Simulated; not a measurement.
# Gap against strain: armchair GaN nanoribbon (N = 3, H edges)

**Method.** Plane waves with PAW datasets, PBE, Fermi-Dirac smearing of 0.05 eV, no spin-orbit coupling. The period is scaled from its relaxed value of 5.595 Å and the atoms relax, within the symmetry of the start, at each strain ε (in %); gaps, in eV, are read on a band path.

```tsv
period (Å)	energy (eV a cell)	place of the conduction minimum (Γ = 0, Z = 1)	ε	gap
5.371	+0.085	0.00	−4	3.67
5.595	0.000	0.00	0	3.636
5.707	+0.020	0.00	2	3.591
5.819	+0.082	0.00	4	3.526
5.930	+0.186	0.00	6	3.436
```

One run is withheld: period (Å) = 5.483, with ε = −2. Fit a straight line gap = a + b × ε to the 5 rows shown and predict it.

**Fit.** The means are 1.6 for ε and 3.572 for gap. The sum of products of deviations is −1.354 and the sum of squares in ε is 59.2, so b = −1.354 / 59.2 = −0.02288 and a = 3.572 − (−0.02288) × 1.6 = 3.608. The residuals' standard deviation, with 3 degrees of freedom, is σ = 0.036.

**Prediction.** gap = 3.608 + (−0.02288) × −2 = 3.654. The run gave 3.662, so the prediction less the run is −0.0077. The standard error of a prediction there, σ√(1 + 1/5 + (−2 − 1.6)²/59.2), is 0.042, and the miss is 0.18 times that, for a point between the fitted rows. With so few rows σ is itself uncertain.

The gap narrows at every step from compression to tension.

**Limits.** Kohn-Sham gaps of a wire among periodic images, which in a check on one flat ribbon (7 Å apart) lowered the gap by 0.2 eV and flattened the slope; the slope b × 100 is a mean deformation potential of the gap, in eV per unit strain. Between neighbouring runs it lies between −4.5 and −0.4 eV, so a bend, a kink or scatter between runs makes one line a rough account. The unstrained row comes from a denser mesh than the others, which shifts its energy a little. Series of this kind are told only where this holds: a gap at every strain (compound wires with polar facets were set aside first). 88 of 101 did.

Wall times in the study that this comes from, which may hold more runs than are used here (PBE, Ga3H4N3, 10 atoms, cutoff 420 eV), all on 4 threads of Arm Neoverse N1, shared host:

| run | k-mesh | runs | wall time |
| --- | --- | --- | --- |
| cell relaxation | 1×1×15 | 1 | 35 s |
| SCF, bands and DOS | 1×1×15 | 1 | 42 s |
| relaxation of atoms and bands | 1×1×12 | 1 | 57 s |
| relaxation of atoms and bands | 1×1×11 | 4 | 49 to 53 s each |

[Logs are printed without paths, hosts, clocks, repeated set-up lines and the standing remarks that a program may print on its own settings, such as how far it seeks lower states.]
